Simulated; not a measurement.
# Honeycomb SiC monolayer in a perpendicular field

Aim: how the honeycomb SiC monolayer screens a field along its normal, and what the field does to its bands. A positive field points along +c.

Program: an electronic-structure code. Level of theory: plane-wave DFT, PBE-D3(BJ), built-in PAW. Results are calculated unless marked as measured.

This is a report of a sequence of runs, with most program output left out.

## (1) The structure

The cell holds 2 atoms: 1 C and 1 Si. Cell: a = 3.100 Å, b = 3.100 Å, c = 31.000 Å, α = 90.0°, β = 90.0°, γ = 120.0°. Vacuum lies along c.

## (2) Relaxing the slab

The starting cell is a guess, so the in-plane lattice and the atoms are relaxed first, with the slab cut off from its images along the normal.

Input file input.yaml:

```yaml
crystal:
  lattice:
    - [3.1, 0.0, 0.0]
    - [-1.55, 2.6846787517, 0.0]
    - [0.0, 0.0, 31.0]
  atoms:
    - { symbol: C, position: [0.6666666667, 0.3333333333, 0.5] }
    - { symbol: Si, position: [0.3333333333, 0.6666666667, 0.5] }
  periodic: [true, true, false]
kpoints:
  mp_grid: { grid: [12, 12, 1] }
hamiltonian:
  xc: pbe
  dispersion: d3bj
scf:
  occupations: { method: fermi_dirac, width: 0.05 }
  convergence: { dr2_threshold: 1.0e-09 }
relax:
  f_tol: 0.004
  max_steps: 90
  cell: {}
output:
  write_potential: true
  write_density: true
  volumetric_format: npy
```

The run is started by

```sh
> dft run input.yaml --threads 2 --pin off --max-ram 3072MiB --backend cpu --events-out ev --progress --plain --runs-dir out
```

Wall time 11 s (2 threads of Arm Neoverse V1, shared host); peak memory 0.43 GiB.

The steps of the relaxation:

```tsv
step	energy less that of the first step (eV)	largest force component (eV/Å)	volume (Å³)
1	0.0000	0.0000	258.00
2	-0.0007	0.0000	257.34
3	-0.0011	0.0000	256.54
4*	-0.0009	0.0000	256.54
```

Relaxation steps marked * repeat the geometry before them on a plane-wave basis chosen anew for their cell, so energy and pressure can jump there.

The run keeps the 12 symmetry operations that it works with, so distortions that break them were not tested.

```tsv
cell as run	before	after	change
a (Å)	3.100	3.091	-0.3 %
b (Å)	3.100	3.091	-0.3 %
```

The relaxed structure:

```xyz
2
Lattice="3.0912 0.0000 0.0000 -1.5456 2.6771 0.0000 0.0000 0.0000 31.0000" Properties=species:S:1:pos:R:3
C     1.5456    0.8924   15.5000
Si    0.0000    1.7847   15.5000
```

This step gave:

| Item | Value |
| --- | --- |
| gap on the k-mesh | 2.555 eV |

The lattice constant a goes from 3.100 to 3.091 Å.

## (3) Atoms held, field 0

A sawtooth potential applies the field, turning back in the middle of the vacuum. With the dipole correction the typed value is the field outside the slab. The induced dipole is small, so the SCF threshold is tight.

The cell differs from the one that the last finished run ended in (c 31.000 → 18.000 Å).

Input file input.yaml:

```yaml
crystal:
  lattice:
    - [3.0912404299, 0.0, 0.0]
    - [-1.5456202149, 2.6770927415, 0.0]
    - [0.0, 0.0, 18.0]
  atoms:
    - { symbol: C, position: [0.6666666667, 0.3333333333, 0.5] }
    - { symbol: Si, position: [0.3333333333, 0.6666666667, 0.5] }
kpoints:
  mp_grid: { grid: [18, 18, 1] }
  band_path:
    path: [[0, 0, 0], [0.5, 0, 0], [0.33333333, 0.33333333, 0], [0, 0, 0]]
    npoints: 16
hamiltonian:
  xc: pbe
  dispersion: d3bj
scf:
  occupations: { method: fermi_dirac, width: 0.02585 }
  convergence: { dr2_threshold: 1.0e-10 }
efield:
  axis: 3
  dipole_correction: true
  ramp_position: 0.97
  ramp_width: 0.06
  amplitude: 0
output:
  dos: { projected: true, e_range: [-6, 5] }
  write_potential: true
  write_density: true
  volumetric_format: npy
  elf: true
```

Wall time 6.1 s (2 threads); peak memory 0.41 GiB; 11 s of CPU time.

Numbers from this step:

* dipole along the normal: -7.74e-8 e·Å
* gap along the path: 2.555 eV
* smallest direct gap along the path: 2.576 eV
* ionisation energy, upper face: 5.028 eV
* electron affinity, upper face: 2.473 eV
* gap, the smaller of path and mesh: 2.555 eV

Running mean over a fixed 2.7 Å (it still follows the layers) of the planar mean; the ramp of the sawtooth is left out. Electron's electrostatic potential energy less the Fermi level against z:

z (Å), electron's electrostatic potential energy less the Fermi level (eV) and a bar from the least value:
```
      3.0       3.76 ##############################
      3.5       3.76 ##############################
      4.0       3.76 ##############################
      4.5       3.76 ##############################
      5.0       3.76 ##############################
      5.5       3.75 ##############################
      6.0       3.69 ##############################
      6.5       3.46 #############################
      7.0       2.47 ###########################
      7.5      -0.80 ##################
      8.0      -5.15 ######
      8.5      -7.16 #
      9.0      -7.53 
      9.5      -7.16 #
     10.0      -5.15 ######
     10.5      -0.80 ##################
     11.0       2.47 ###########################
     11.5       3.46 #############################
     12.0       3.69 ##############################
     12.5       3.75 ##############################
     13.0       3.76 ##############################
     13.5       3.76 ##############################
     14.0       3.76 ##############################
     14.5       3.76 ##############################
     15.0       3.76 ##############################
```

The density of states has structure finer than the step of the table below, so its rows give means over 0.25 eV, whole bins alone (the curve runs from -6 to 3.26 eV). Peaks (eV: height): -4.650: 1.82, -4.130: 2.21, -3.570: 1.69, -1.970: 1.45, 1.390: 3.57, 2.960: 1.97.

The density of states by energy, zero at the Fermi level of the run, which the smearing sets inside the gap; means over each step:

```tsv
energy (eV)	density of states (states/eV a cell)
-5.75	0.551
-5.50	0.573
-5.25	0.608
-5.00	0.895
-4.75	1.39
-4.50	0.720
-4.25	1.84
-4.00	1.50
-3.75	0.893
-3.50	1.32
-3.25	1.07
-3.00	1.02
-2.75	0.991
-2.50	0.631
-2.25	0.705
-2.00	0.994
-1.75	0.650
-1.50	0.443
-1.25	0.114
-1.00	0
-0.75	0
-0.50	0
-0.25	0
0.00	0
0.25	0
0.50	0
0.75	0
1.00	0
1.25	0.334
1.50	1.57
1.75	0.733
2.00	0.840
2.25	0.795
2.50	0.833
2.75	1.43
3.00	1.71
```

The projected DOS per atom has structure finer than the step of the table below, so its rows give means over 0.25 eV, whole bins alone (the curve runs from -5.96 to 3.22 eV). Peaks (eV: height): -4.700: 0.827, -4.160: 1.05, -3.530: 0.738, -2.000: 0.651, 1.420: 0.965, 2.950: 0.656.

Layers: SiC from below. Projected DOS per atom against energy from the Fermi level; means over each step:

energy from the Fermi level (eV), projected DOS per atom (states/eV) and a bar:
```
    -5.75       0.27 #########
    -5.50       0.28 ##########
    -5.25       0.30 ##########
    -5.00       0.45 ###############
    -4.75       0.66 #######################
    -4.50       0.42 ##############
    -4.25       0.88 ##############################
    -4.00       0.74 #########################
    -3.75       0.46 ################
    -3.50       0.63 ######################
    -3.25       0.53 ##################
    -3.00       0.50 #################
    -2.75       0.48 ################
    -2.50       0.32 ###########
    -2.25       0.35 ############
    -2.00       0.50 #################
    -1.75       0.32 ###########
    -1.50       0.22 #######
    -1.25       0.06 ##
    -1.00       0.00 
    -0.75       0.00 
    -0.50       0.00 
    -0.25       0.00 
     0.00       0.00 
     0.25       0.00 
     0.50       0.00 
     0.75       0.00 
     1.00       0.00 
     1.25       0.19 ######
     1.50       0.62 #####################
     1.75       0.34 ############
     2.00       0.31 ###########
     2.25       0.28 #########
     2.50       0.29 ##########
     2.75       0.50 #################
     3.00       0.60 #####################
```

The electronic bands at the labelled points (eV, zero at the Fermi level of the run, which the smearing sets inside the gap):

```tsv
point	band 2	band 3	band 4	band 5	band 6	band 7	band 8
Γ	-5.04	-2.59	-2.59	1.81	3.47	3.78	4.76
halfway	-5.77	-3.99	-3.46	2.89	4.19	4.43	5.22
M	-9.15	-4.12	-1.96	1.29	2.60	6.76	7.87
halfway	-8.89	-5.54	-1.69	1.38	4.36	6.92	7.01
K	-8.53	-6.93	-1.26	1.31	5.66	5.99	7.57
halfway	-6.12	-4.31	-3.65	3.50	3.99	5.21	5.52
Γ	-5.04	-2.59	-2.59	1.81	3.47	3.78	4.76
```

Electrostatic potential energy in the ca plane at fractional y = 0.333, with atoms of C within 0.2 Å of it. With pseudopotentials it is smooth inside the atoms' cores, unlike the true potential.

Ten even steps from '0' (-14 eV) to '9' (2 eV), each cell a mean:
```
99999999999999999999721589999999999999999999
99999999999999999999400179999999999999999999
99999999999999999999300079999999999999999999
99999999999999999999400179999999999999999999
99999999999999999999731589999999999999999999
99999999999999999998621478999999999999999999
99999999999999999997510368999999999999999999
99999999999999999998632579999999999999999999
```
Columns run along c (18.0 Å; values clipped at the 3rd and 97th percentile), rows up along a (3.1 Å). Atoms in or near the plane, at fractional coordinates: C at (0.50, 0.67).

ELF in the ca plane at fractional y = 0.333, with atoms of C within 0.2 Å of it. It is the smooth field of the valence electrons, not physical close to the nuclei.

Ten even steps from '0' (0.00) to '9' (0.84), each cell a mean:
```
00000000000000000147999985210000000000000000
00000000000000001257875886410000000000000000
00000000000000001357831786420000000000000000
00000000000000000257986886310000000000000000
00000000000000000136999985200000000000000000
00000000000000000024677753100000000000000000
00000000000000000013443432000000000000000000
00000000000000000024788763100000000000000000
```
Columns run along c (18.0 Å), rows up along a (3.1 Å). Atoms in or near the plane, at fractional coordinates: C at (0.50, 0.67).

Valence density in the ca plane at fractional y = 0.333, with atoms of C within 0.2 Å of it. It is the smooth field of the valence electrons, not physical close to the nuclei.

Ten steps, logarithmic in the rise over the least value, from '0' (0.0 e/Å³) to '9' (1.8 e/Å³), each cell a mean:
```
00000000000000000124688753100000000000000000
00000000000000000125799864200000000000000000
00000000000000000135899964200000000000000000
00000000000000000125799864200000000000000000
00000000000000000124688753100000000000000000
00000000000000000124566643100000000000000000
00000000000000000023566542100000000000000000
00000000000000000124567643100000000000000000
```
Columns run along c (18.0 Å), rows up along a (3.1 Å). Atoms in or near the plane, at fractional coordinates: C at (0.50, 0.67).

The gap is 2.55 eV, with the valence edge 5.03 eV and the conduction edge 2.47 eV under the upper vacuum level.

## (4) Atoms held, field 0.1 V/Å

Edit input.yaml of step 3 so:

```diff
@@ -24,5 +24,4 @@
   ramp_width: 0.06
-  amplitude: 0
+  amplitude: 0.1
 output:
-  dos: { projected: true, e_range: [-6, 5] }
   write_potential: true
@@ -30,2 +29 @@
   volumetric_format: npy
-  elf: true
```

The job ended after 6.2 s (2 threads; peak memory 0.39 GiB).

The dipole is 0.0125 e·Å, and the gap 2.555 eV.

## (5) Atoms held, field -0.1 V/Å

Edit input.yaml of step 4 so:

```diff
@@ -24,3 +24,3 @@
   ramp_width: 0.06
-  amplitude: 0.1
+  amplitude: -0.1
 output:
```

Run time: 6.2 s. Hardware: 2 threads; peak memory 0.39 GiB.

The dipole is -0.0125 e·Å, and the gap 2.555 eV.

## (6) Response, atoms held

This step: plane-wave DFT, PBE-D3(BJ), built-in PAW; response to a field along the normal, atoms held.

The dipoles give the slope, and the difference of two potentials shows where the field is screened.

This step gave:

```yaml
equivalent_conductor_thickness_p_eps_0ae: 2.739 Å
distance_between_the_outer_atoms: 0 Å
```

Dipole of the cell against applied field:

```tsv
applied field (V/Å)	dipole of the cell (e·Å)
-0.1000	-0.0125
0.0000	-7.7e-8
0.1000	0.0125
```

Local field over the applied field, running mean. From the potentials at -0.1 and 0.1 V/Å; running mean over 2.5 Å. The local field over applied field by z:

z (Å), local field over applied field and a bar from the least value:
```
     4.03      1.000 ##############################
     4.32      0.999 ##############################
     4.61      0.998 ##############################
     4.90      0.996 ##############################
     5.04      0.994 ##############################
     5.33      0.989 ##############################
     5.62      0.978 #############################
     5.90      0.960 #############################
     6.19      0.930 ############################
     6.48      0.881 ##########################
     6.77      0.808 #######################
     7.06      0.714 ####################
     7.20      0.662 ##################
     7.49      0.554 ##############
     7.78      0.453 ###########
     8.06      0.355 #######
     8.35      0.261 ####
     8.64      0.189 #
     8.93      0.154 
     9.07      0.154 
     9.36      0.189 #
     9.65      0.261 ####
     9.94      0.355 #######
    10.22      0.453 ###########
    10.51      0.554 ##############
    10.80      0.662 ##################
    10.94      0.714 ####################
    11.23      0.808 #######################
    11.52      0.881 ##########################
    11.81      0.930 ############################
    12.10      0.960 #############################
    12.38      0.978 #############################
    12.67      0.989 ##############################
    12.96      0.994 ##############################
    13.10      0.996 ##############################
    13.39      0.998 ##############################
    13.68      0.999 ##############################
    13.97      1.000 ##############################
```

Electrons, planar mean, per unit field. The induced electron density by z:

```tsv
z (Å)	induced electron density (e/Å³ per V/Å)
4.5	6.2e-6
5.0	2.2e-5
5.5	7.3e-5
6.0	2.3e-4
6.5	6.4e-4
7.0	0.00163
7.5	0.00332
8.0	0.00395
8.5	5.5e-4
9.0	0
9.5	-5.5e-4
10.0	-0.00395
10.5	-0.00332
11.0	-0.00163
11.5	-6.4e-4
12.0	-2.3e-4
12.5	-7.3e-5
13.0	-2.2e-5
13.5	-6.2e-6
```

The smaller of the gaps on the path and on the k-mesh, counted as 0 under 0.03 eV. The gap stays at 2.55 eV for applied field from -0.1 to 0.1 V/Å.

By hand: between -0.1 and 0.1 V/Å the dipole changes by 0.02506 e·Å, a slope of 0.1253 e·Å²/V. A perfect conductor of thickness t has p = ε₀AEt, so t = 180.95 × 0.1253 / 8.276 = 2.74 Å (e/ε₀ = 180.95 V·Å, A in Å²).

The induced dipole is that of a conductor 2.74 Å thick.

## (7) Summary of results

```yaml
gap_without_field: 2.55 eV
ionisation_energy_upper_face: 5.03 eV
electron_affinity_upper_face: 2.47 eV
equivalent_conductor_thickness_atoms_held: 2.74 Å
```

What this shows: The induced dipole equals that of a perfect conductor 2.74 Å thick, for a flat layer of atoms; an out-of-plane ε follows only once a thickness t is chosen, by 1 − 1/ε = 2.74 Å / t. The gap stays within 0.01 eV of 2.55 eV over the fields run, up to 0.1 V/Å in size. Semilocal functionals give gaps that are too small, and excitons are not included.

[Logs are printed without paths, hosts, clocks, repeated set-up lines and the standing remarks that a program may print on its own settings, such as how far it seeks lower states.]

[Hosts, paths, dates, database ids (printed as entryN), source tags and the programs' standing remarks are cut or masked in the printed files.]

[Maps of the electrostatic potential energy from the program leave out the sawtooth potential of an applied field or a dipole correction, so their vacuum need not be flat; planar profiles and work functions include it.]

[The density of states shown here was stored with 400 of the rows of the run's finer table, so its peaks can read low, often by over a quarter, or be missed, and its means over a window can be off by a tenth or more.]
